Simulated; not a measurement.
**5-layer blue phosphorene (AB) in a perpendicular field**

What dipole does a perpendicular field induce in the 5-layer blue phosphorene (AB)? A positive field points along +c.

Calculated with an electronic-structure code; plane-wave DFT, PBEsol-D3(BJ), built-in PAW (set soft_1); PAW set soft_1.

## 1. The starting structure

The cell holds 10 atoms: 10 P. Cell: a = 3.280 Å, b = 3.280 Å, c = 69.000 Å, α = 90.0°, β = 90.0°, γ = 120.0°. Regions: layer 1: blue phosphorene, 2 atoms (2 P); layer 2: blue phosphorene, 2 atoms (2 P); layer 3: blue phosphorene, 2 atoms (2 P); layer 4: blue phosphorene, 2 atoms (2 P); layer 5: blue phosphorene, 2 atoms (2 P). Vacuum lies along c.

## 2. Relaxing the slab

The starting cell is a guess, so the in-plane lattice and the atoms are relaxed first, with the slab cut off from its images along the normal.

input.yaml reads:

```yaml
crystal:
  lattice:
    - [3.28, 0.0, 0.0]
    - [-1.64, 2.8405633244, 0.0]
    - [0.0, 0.0, 69.0000000032]
  atoms:
    - { symbol: P, position: [0.6666666667, 0.3333333333, 0.3623188406] }
    - { symbol: P, position: [0.3333333333, 0.6666666667, 0.3802898551] }
    - { symbol: P, position: [0.0, 0.0, 0.4266666666] }
    - { symbol: P, position: [0.6666666667, 0.3333333333, 0.4446376812] }
    - { symbol: P, position: [0.6666666667, 0.3333333333, 0.4910144927] }
    - { symbol: P, position: [0.3333333333, 0.6666666667, 0.5089855073] }
    - { symbol: P, position: [0.0, 0.0, 0.5553623188] }
    - { symbol: P, position: [0.6666666667, 0.3333333333, 0.5733333334] }
    - { symbol: P, position: [0.6666666667, 0.3333333333, 0.6197101449] }
    - { symbol: P, position: [0.3333333333, 0.6666666667, 0.6376811594] }
  periodic: [true, true, false]
kpoints:
  mp_grid: { grid: [12, 12, 1] }
hamiltonian:
  xc: pbesol
  dispersion: d3bj
  pseudopotentials: { kind: paw, paw: { folder: soft_1 }, xc_functional: pbe }
scf:
  occupations: { method: fermi_dirac, width: 0.05 }
  convergence: { dr2_threshold: 1.0e-09 }
relax:
  f_tol: 0.004
  max_steps: 90
  cell: {}
output:
  write_potential: true
  write_density: true
  volumetric_format: npy
```

On the command line:

```bash
$ dft run input.yaml --threads 4 --pin off --max-ram 6144MiB --backend cpu --events-out ev --progress --plain --runs-dir out
```

Numbers of over 12 decimals in the logs are rounded to 6 here.

The log of the run:

```text
Warning: relax.cell: scf.convergence.dr2_threshold = 1e-9 eV is looser than the 1.18906064225e-10 eV advised for a relaxation that steers and ends on the stress (1e-10 eV for each atom of the cell: 10, times the square of relax.cell.stress_2d_tol = 0.05 N/m over 29.0 Å (the atoms' height at the walk's start and 5 Å past either face), 1.724e-2 GPa, over a crystal's default 0.05). What an SCF threshold leaves in a stress goes as its square root, and in the free energy as the threshold itself, and one threshold admits the most on a small cell: [figures from the program's tests cut] Set scf.convergence.dr2_threshold to 1.18906064225e-10 eV or tighter. [rest of the remark cut]
Engine: dft, aarch64-unknown-linux-gnu
Pseudopotentials: kind: paw
Pseudopotential: P, paw, valence charge 5, recommended cutoff 420 eV (normal), soft_1/P.paw
Functional definition: PBEsol
  exchange = pbesol_x
  correlation = pbesol_c
Crystal: 10 atoms, lattice volume = 642.876 Å³
Basis set: ecut = 420 eV, 12795 PW (Γ), exchange–correlation on 48×48×960 points (8 copies of the dense FFT grid, shifted against one another)
Bands: 35, of which v1, the nominal top of the filled ones, is band 25 counted from 1 (24 counted from 0)
Symmetry: 6 space group operations
Space group: P3m1 (ITA 156), of the structure as read, at distance tolerance 8.6e-5 Å
k-points: 19 of 144 (time reversal used)
Non-local potential: P, projectors of the file, l = 0: 2, l = 1: 2, l = 2: 1
PAW form: soft (Blöchl's): semilocal exchange-correlation on the pseudo side does not see the compensation charge
PAW frozen core: P, regenerated for the run's functional, and the local potential with it (the file was generated under x = pbe(κ = 0.804, μ = 0.219515), c = pbe(β = 0.066725))
PAW one-centre angular grid: P, 110 points (default); XC on 64 Gauss nodes
Initial density: superposition of atomic densities (neutral atoms: chi_scale 0, normalization atom)
Initial wavefunctions: pseudopotential atomic-orbital guess
Functional: x = pbesol(κ = 0.804, μ = 0.123457), c = pbesol(β = 0.046)
SCF iter   1: F=—  HF=-7402.406062 eV  |F-HF|=—  |Δ(HF+E_count)|=         —  Δρ=2.02e-2  dr2=1.91e0  ethr=3.10e-3  ⟨swp⟩=13.7  Hψ=5850  notcnv=0  defer=2
preconditioner: auto → LDOS  [metal: Δε(μ)=0.011 eV  Ē_g=8.801 eV  σ=0.050 eV  W_gap=0.05  n_scr=38 (ndim 8)  ℏωp=10.4 eV  f_vac=0.660  D(μ)=2.12/eV (n_scr^D=16)  β→1.0]
SCF iter   2: F=—  HF=-7401.845448 eV  |F-HF|=—  |Δ(HF+E_count)|=   5.61e-1  Δρ=3.12e-3  dr2=7.95e-2  ethr=3.10e-3  ⟨swp⟩=2.9  Hψ=1447  notcnv=0  defer=40
SCF iter   3: F=—  HF=-7401.833422 eV  |F-HF|=—  |Δ(HF+E_count)|=   1.20e-2  Δρ=1.02e-3  dr2=2.10e-2  ethr=1.59e-4  ⟨swp⟩=4.4  Hψ=1987  notcnv=0  defer=40
SCF iter   4: F=—  HF=-7401.827152 eV  |F-HF|=—  |Δ(HF+E_count)|=   6.27e-3  Δρ=2.73e-4  dr2=2.45e-3  ethr=4.20e-5  ⟨swp⟩=3.2  Hψ=1321  notcnv=0  defer=40
SCF iter   5: F=—  HF=-7401.826896 eV  |F-HF|=—  |Δ(HF+E_count)|=   2.56e-4  Δρ=1.44e-4  dr2=7.77e-4  ethr=4.90e-6  ⟨swp⟩=3.2  Hψ=1316  notcnv=0  defer=40
SCF iter   6: F=—  HF=-7401.826840 eV  |F-HF|=—  |Δ(HF+E_count)|=   5.64e-5  Δρ=6.50e-5  dr2=1.55e-4  ethr=1.55e-6  ⟨swp⟩=2.3  Hψ=819  notcnv=0  defer=40
SCF iter   7: F=—  HF=-7401.826833 eV  |F-HF|=—  |Δ(HF+E_count)|=   6.28e-6  Δρ=2.67e-5  dr2=3.57e-5  ethr=3.11e-7  ⟨swp⟩=2.9  Hψ=1184  notcnv=0  defer=40
SCF iter   8: F=—  HF=-7401.826887 eV  |F-HF|=—  |Δ(HF+E_count)|=   5.35e-5  Δρ=6.63e-6  dr2=1.28e-6  ethr=7.15e-8  ⟨swp⟩=2.6  Hψ=1006  notcnv=0  defer=40
SCF iter   9: F=—  HF=-7401.826840 eV  |F-HF|=—  |Δ(HF+E_count)|=   4.68e-5  Δρ=2.50e-6  dr2=2.69e-7  ethr=2.56e-9  ⟨swp⟩=3.4  Hψ=1568  notcnv=0  defer=40
SCF iter  10: F=—  HF=-7401.826840 eV  |F-HF|=—  |Δ(HF+E_count)|=   5.69e-9  Δρ=8.55e-7  dr2=2.47e-8  ethr=5.37e-10  ⟨swp⟩=2.6  Hψ=1106  notcnv=0  defer=40
SCF iter  11: F=—  HF=-7401.826840 eV  |F-HF|=—  |Δ(HF+E_count)|=   1.30e-9  Δρ=3.24e-7  dr2=4.63e-9  ethr=4.95e-11  ⟨swp⟩=3.4  Hψ=1432  notcnv=0  defer=40
SCF iter  12: F=-7401.826840 eV  HF=-7401.826840 eV  |F-HF|=1.60e-9  |Δ(HF+E_count)|=   3.60e-9  Δρ=1.04e-7  dr2=4.65e-10  ethr=2.00e-12  ⟨swp⟩=12.6  Hψ=5522  notcnv=0
SCF 1 converged in 12 iterations: F = -7401.826840 eV  dr2 = 4.65e-10
  greatest PAW one-centre occupation: 0.816 electrons in one spin orbital (limit 2), on the P atom at site 7 (counted from 0), in its partial waves of l = 0
relax step   1: F+E_penalty+E_count = -7401.82684018 eV  Δ(F+E_penalty+E_count) = +0.000e0 eV  max|allowed force component| = 5.053e-1 eV/Å  Δτ_max = 0.0000 Å  P = -7.289 N/m  Ω = 642.876 Å³  fix = [c, alpha, beta]  reactions: c +0.000 N/m  (12 SCF iters, accepted)
Crystal: 10 atoms, lattice volume = 627.955 Å³
Basis set: ecut = 420 eV, 12507 PW (Γ), exchange–correlation on 48×48×960 points (8 copies of the dense FFT grid, shifted against one another)
Initial density: handed on by an earlier stage of this run
Initial wavefunctions: those handed on with the density
iter 1 solved again at ethr=2.49e-4 eV; its pass at ethr=3.10e-3 eV (dr2=1.25e-1 eV) is discarded
SCF iter   1: F=—  HF=-7402.036898 eV  |F-HF|=—  |Δ(HF+E_count)|=         —  Δρ=5.79e-3  dr2=1.31e-1  ethr=2.49e-4  ⟨swp⟩=3.3  Hψ=6443  notcnv=0  defer=1
preconditioner: auto → LDOS  [metal: Δε(μ)=0.012 eV  Ē_g=8.800 eV  σ=0.050 eV  W_gap=0.06  n_scr=38 (ndim 8)  ℏωp=10.5 eV  f_vac=0.660  D(μ)=1.92/eV (n_scr^D=16)  β→1.0]
SCF iter   2: F=—  HF=-7402.023261 eV  |F-HF|=—  |Δ(HF+E_count)|=   1.36e-2  Δρ=1.44e-3  dr2=4.70e-2  ethr=2.49e-4  ⟨swp⟩=3.6  Hψ=1583  notcnv=0  defer=4
SCF iter   3: F=—  HF=-7402.018170 eV  |F-HF|=—  |Δ(HF+E_count)|=   5.09e-3  Δρ=8.31e-4  dr2=3.04e-2  ethr=9.40e-5  ⟨swp⟩=4.1  Hψ=1825  notcnv=0  defer=2
SCF iter   4: F=—  HF=-7402.014592 eV  |F-HF|=—  |Δ(HF+E_count)|=   3.58e-3  Δρ=3.04e-4  dr2=2.35e-3  ethr=6.08e-5  ⟨swp⟩=2.1  Hψ=889  notcnv=0  defer=1
SCF iter   5: F=—  HF=-7402.014326 eV  |F-HF|=—  |Δ(HF+E_count)|=   2.66e-4  Δρ=9.43e-5  dr2=1.96e-4  ethr=4.71e-6  ⟨swp⟩=3.0  Hψ=1292  notcnv=0  defer=1
SCF iter   6: F=—  HF=-7402.014314 eV  |F-HF|=—  |Δ(HF+E_count)|=   1.20e-5  Δρ=3.58e-5  dr2=6.13e-5  ethr=3.91e-7  ⟨swp⟩=3.0  Hψ=1392  notcnv=0  defer=1
SCF iter   7: F=—  HF=-7402.014348 eV  |F-HF|=—  |Δ(HF+E_count)|=   3.46e-5  Δρ=1.16e-5  dr2=7.51e-6  ethr=1.23e-7  ⟨swp⟩=2.6  Hψ=1040  notcnv=0  defer=1
SCF iter   8: F=—  HF=-7402.014350 eV  |F-HF|=—  |Δ(HF+E_count)|=   1.20e-6  Δρ=4.74e-6  dr2=1.53e-6  ethr=1.50e-8  ⟨swp⟩=2.6  Hψ=1113  notcnv=0  defer=1
SCF iter   9: F=—  HF=-7402.014302 eV  |F-HF|=—  |Δ(HF+E_count)|=   4.75e-5  Δρ=1.85e-6  dr2=2.53e-7  ethr=3.07e-9  ⟨swp⟩=2.3  Hψ=995  notcnv=0  defer=1
[...]
relax step  16: F+E_penalty+E_count = -7402.76275043 eV  Δ(F+E_penalty+E_count) = -4.050e-2 eV  max|allowed force component| = 3.422e-1 eV/Å  Δτ_max = 0.1949 Å  P = +0.903 N/m  Ω = 647.387 Å³  energy of the carried Pulay correction = -7.911e-5 eV  fix = [c, alpha, beta]  reactions: c +0.000 N/m  (11 SCF iters, accepted)
relax step  17: F+E_penalty+E_count = -7402.79351852 eV  Δ(F+E_penalty+E_count) = -3.077e-2 eV  max|allowed force component| = 2.924e-2 eV/Å  Δτ_max = 0.1762 Å  P = -1.901 N/m  Ω = 654.367 Å³  energy of the carried Pulay correction = -2.004e-4 eV  fix = [c, alpha, beta]  reactions: c -0.000 N/m  (12 SCF iters, accepted)
relax step  18: F+E_penalty+E_count = -7402.79130147 eV  Δ(F+E_penalty+E_count) = +2.217e-3 eV  max|allowed force component| = 9.593e-2 eV/Å  Δτ_max = 0.1967 Å  P = +0.653 N/m  Ω = 646.461 Å³  energy of the carried Pulay correction = -6.291e-5 eV  fix = [c, alpha, beta]  (11 SCF iters, rejected (line search))
relax step  19: F+E_penalty+E_count = -7402.80069486 eV  Δ(F+E_penalty+E_count) = -7.176e-3 eV  max|allowed force component| = 8.194e-2 eV/Å  Δτ_max = 0.0874 Å  P = +0.951 N/m  Ω = 646.742 Å³  energy of the carried Pulay correction = -6.782e-5 eV  fix = [c, alpha, beta]  reactions: c +0.000 N/m  (10 SCF iters, accepted)
relax step  20: F+E_penalty+E_count = -7402.80306140 eV  Δ(F+E_penalty+E_count) = -2.367e-3 eV  max|allowed force component| = 6.909e-3 eV/Å  Δτ_max = 0.0289 Å  P = +0.022 N/m  Ω = 648.797 Å³  energy of the carried Pulay correction = -1.037e-4 eV  fix = [c, alpha, beta]  reactions: c +0.000 N/m  (9 SCF iters, accepted)
relax step  21: F+E_penalty+E_count = -7402.80313670 eV  Δ(F+E_penalty+E_count) = -7.530e-5 eV  max|allowed force component| = 1.312e-3 eV/Å  Δτ_max = 0.0079 Å  P = +0.002 N/m  Ω = 648.887 Å³  energy of the carried Pulay correction = -1.053e-4 eV  fix = [c, alpha, beta]  reactions: c +0.000 N/m  (8 SCF iters, accepted)
relax step  22: F+E_penalty+E_count = -7402.80314447 eV  Δ(F+E_penalty+E_count) = -7.772e-6 eV  max|allowed force component| = 8.822e-4 eV/Å  Δτ_max = 0.0046 Å  P = -0.009 N/m  Ω = 648.920 Å³  energy of the carried Pulay correction = -1.059e-4 eV  fix = [c, alpha, beta]  reactions: c -0.000 N/m  (8 SCF iters, accepted)
Initial wavefunctions: pseudopotential atomic-orbital guess (no wavefunctions were taken with the density)
iter 1 solved again at ethr=4.83e-7 eV; its pass at ethr=3.10e-3 eV (dr2=2.41e-4 eV) is discarded
SCF iter   1: F=—  HF=-7402.803279 eV  |F-HF|=—  |Δ(HF+E_count)|=         —  Δρ=2.72e-6  dr2=1.25e-8  ethr=4.83e-7  ⟨swp⟩=6.9  Hψ=10040  notcnv=0
eigensolver tolerance schedule: the retry pair's looser diagonalisation over-reported the residual by 19307.97 of it (diagonalisation noise at an unbounded share of the residual, at the tolerance the schedule requests for it); recorded, not acted on — ethr = c·dr2/N_el stays at c = 1.0e-1
SCF iter   2: F=—  HF=-7402.803281 eV  |F-HF|=—  |Δ(HF+E_count)|=   1.92e-6  Δρ=1.23e-6  dr2=2.48e-8  ethr=2.50e-11  ⟨swp⟩=7.0  Hψ=3096  notcnv=0
SCF iter   3: F=—  HF=-7402.803281 eV  |F-HF|=—  |Δ(HF+E_count)|=   5.16e-9  Δρ=4.41e-7  dr2=1.88e-9  ethr=2.50e-11  ⟨swp⟩=2.9  Hψ=1351  notcnv=0
SCF iter   4: F=—  HF=-7402.803281 eV  |F-HF|=—  |Δ(HF+E_count)|=  1.01e-10  Δρ=2.32e-7  dr2=2.30e-9  ethr=2.00e-12  ⟨swp⟩=22.3  Hψ=7150  notcnv=0
SCF iter   5: F=-7402.803281 eV  HF=-7402.803281 eV  |F-HF|=1.57e-9  |Δ(HF+E_count)|=   1.21e-9  Δρ=6.44e-8  dr2=9.05e-11  ethr=2.00e-12  ⟨swp⟩=10.2  Hψ=5359  notcnv=0
SCF 23 converged in 5 iterations: F = -7402.803281 eV  dr2 = 9.05e-11
relax step  23: F+E_penalty+E_count = -7402.80328058 eV  Δ(F+E_penalty+E_count) = -1.361e-4 eV  max|allowed force component| = 8.993e-4 eV/Å  Δτ_max = 0.0000 Å  P = -0.001 N/m  Ω = 648.920 Å³  fix = [c, alpha, beta]  reactions: c -0.000 N/m  stress off target by 1.34e-3 N/m on what of the cell is left free  SCF on the basis re-selected at this cell (its energy is not comparable with the rows above)  (5 SCF iters)
basis re-selected at this cell: Δ(F+E_penalty+E_count) = -1.361e-4 eV, ΔP = +0.007 N/m vs the last step (what re-selecting the basis moved, of the pressure what is left beyond the Pulay correction that the steps carried, after the strain that the cell walked since its last selection, with what the two solves' SCF thresholds leave and, on support functions, any second-order correction that the steps lacked; it is no m [...]
SCF converged after 5 iterations
Free energy (F): -7402.803281 eV
Harris-Foulkes:  -7402.803281 eV  (|F-HF|=1.57e-9)
Internal energy: -7402.789931 eV  (E = F + TS)
E sigma→0 (E₀):  -7402.796606 eV
Entropy (-TS):   -0.013350 eV (-1.335 meV/atom)
Fermi energy:    -4.484521 eV
--- Per-component energies (eV) ---
  E_band       = -585.332477
  E_kinetic    = 692.678963
  E_local      = -263749.665985  (includes V_loc(G=0)·N_el)
  E_nonlocal   = 326.151256
  E_hartree    = 131418.040435
  E_xc         = -724.042388
  E_vxc        = -613.862437  (∫ρ·V_xc dr)
  E_paw        = -5431.668285  (= ΣΔE_a)
  E_vpaw       = -76.712685  (= ΣTr[D̂ρ^β])
  E_aug_tail   = -0.000003  (compensation charges beyond the density's cutoff)
  E_ewald      = 130068.008070
  E_disp       = -2.752956  (pairwise vdW)
  E_core_change = 0.460961  (= ΣΔE_core)
  E_smearing   = -0.013350  (= −TS)
  E_closure    = 0.000000  (closes the sum)
  Σ components = -7402.803281   (vs F -7402.803281, Δ=0.00e0)
--- Forces (eV/Å), atoms counted from 1 ---
  atom   1  P      0.00000000     0.00000000    -0.00034876
  atom   2  P      0.00000000     0.00000000     0.00028091
  atom   3  P      0.00000000    -0.00000000     0.00008946
  atom   4  P     -0.00000000    -0.00000000    -0.00028360
  atom   5  P     -0.00000000     0.00000000     0.00072955
  atom   6  P      0.00000000     0.00000000    -0.00014260
  atom   7  P      0.00000000    -0.00000000    -0.00014496
  atom   8  P      0.00000000    -0.00000000    -0.00089932
  atom   9  P      0.00000000     0.00000000     0.00074814
  atom  10  P     -0.00000000    -0.00000000    -0.00002893
  max |Σ_I F_I| component: 1.14e-7 eV/Å
--- 2D stress c σ (N/m, compression-positive) ---
       -0.001339      -0.000000       0.000000
       -0.000000      -0.001339       0.000000
        0.000000       0.000000      -0.000000
  P = ½ c Tr σ = -0.0013 N/m
--- Band table (eV; the first three rows and the last of 19) ---
  k-point 0: bands = [... 21 lower, -6.3086, -5.9412, -3.8066, -3.8066, -3.7514, -3.7514, -3.5069, -3.1828, ... 6 higher]
  k-point 1: bands = [... 21 lower, -6.5530, -5.8832, -4.4284, -4.3578, -3.5269, -3.4699, -2.8864, -2.6396, ... 6 higher]
  k-point 2: bands = [... 21 lower, -6.5345, -5.8298, -5.5049, -5.4289, -3.2985, -2.9564, -2.9243, -2.8902, ... 6 higher]
  k-point 18: bands = [... 21 lower, -7.9911, -7.7954, -7.3539, -6.7509, -4.0222, -3.2064, -3.1617, -2.7013, ... 6 higher]
  the weakly bound empty levels are not read free of the cell's end (no_gap_told)
--- Relaxed structure (22 steps of the walk, 20 accepted, 1 SCFs on fresh bases) ---
  F+E_penalty+E_count = -7402.80328058 eV   max|allowed force component| = 8.993e-4 eV/Å   (the final SCF, on the basis selected at the relaxed cell)
  cell:  # Å, volume = 648.9196 Å³
    - [3.295381, 0, 0]
    - [-1.647690, 2.853883, 0]
    - [0, 0, 69.0000000032]
  atoms:
    - { symbol: P, position: [0.666667, 0.333333, 0.385875] }
    - { symbol: P, position: [0.333333, 0.666667, 0.403075] }
    - { symbol: P, position: [-2.4054832200265578e-17, -1.6653345369538913e-17, 0.428650] }
    - { symbol: P, position: [0.666667, 0.333333, 0.445855] }
    - { symbol: P, position: [0.666667, 0.333333, 0.495957] }
    - { symbol: P, position: [0.333333, 0.666667, 0.513182] }
    - { symbol: P, position: [-2.4054832200265587e-17, -1.6653345369538925e-17, 0.538856] }
    - { symbol: P, position: [0.666667, 0.333333, 0.556087] }
    - { symbol: P, position: [0.666667, 0.333333, 0.607326] }
    - { symbol: P, position: [0.333333, 0.666667, 0.625138] }
```

It took 5.1 min on 4 threads of Arm Neoverse V1, shared host; peak memory 1.1 GiB; 20 min of CPU time.

Step by step (22 of 23):

```csv
step,energy less that of the first step (eV),largest force component (eV/Å),volume (Å³)
1,0.0000,0.5053,642.88
2,-0.1875,0.3243,627.95
3,-0.2309,0.2133,622.97
4,-0.3080,0.4324,622.36
5,-0.4463,0.5336,621.84
6,-0.4806,0.3266,626.26
7,-0.4564,0.8455,642.81
8,-0.5508,0.0761,634.99
9,-0.5632,0.0629,634.76
10,-0.5776,0.0316,634.48
11,-0.5855,0.0862,634.25
13,-0.6143,0.1980,637.34
14,-0.7312,0.4026,641.45
15,-0.8954,0.2895,644.83
16,-0.9359,0.3422,647.39
17,-0.9667,0.0292,654.37
18,-0.9645,0.0959,646.46
19,-0.9739,0.0819,646.74
20,-0.9762,0.0069,648.80
21,-0.9763,0.0013,648.89
22,-0.9763,0.0009,648.92
23*,-0.9764,0.0009,648.92
```

Relaxation steps marked * repeat the geometry before them on a plane-wave basis chosen anew for their cell, so energy and pressure can jump there. Other such steps can lie between the rows shown. Relaxation steps 7, 18 were tried and not accepted.

Forces are held to the 6 operations that the run works with; a distortion that breaks them can't arise in this run.

```
cell as run  before  after  change
      a (Å)   3.280  3.295  +0.5 %
      b (Å)   3.280  3.295  +0.5 %
```

The atoms that moved most (Å, along periodic axes as changes of fractional coordinates times the final cell, across vacuum about the mean position):

```csv
atom,dx,dy,dz,length
P1,0.000,0.000,1.625,1.625
P2,0.000,0.000,1.572,1.572
P8,0.000,0.000,-1.190,1.190
P7,0.000,0.000,-1.139,1.139
P10,0.000,0.000,-0.866,0.866
P9,0.000,0.000,-0.855,0.855
P5,0.000,0.000,0.341,0.341
P6,0.000,0.000,0.290,0.290
```

Numbers from this step:

- energy at zero smearing: -7402.7966 eV

The lattice constant a goes from 3.280 to 3.295 Å.

[end of part 1 of 3]

[Logs are printed without paths, hosts, clocks, repeated set-up lines and the standing remarks that a program may print on its own settings, such as how far it seeks lower states.]

[Hosts, paths, dates, database ids (printed as entryN), source tags and the programs' standing remarks are cut or masked in the printed files.]

[Maps of the electrostatic potential energy from the program leave out the sawtooth potential of an applied field or a dipole correction, so their vacuum need not be flat; planar profiles and work functions include it.]
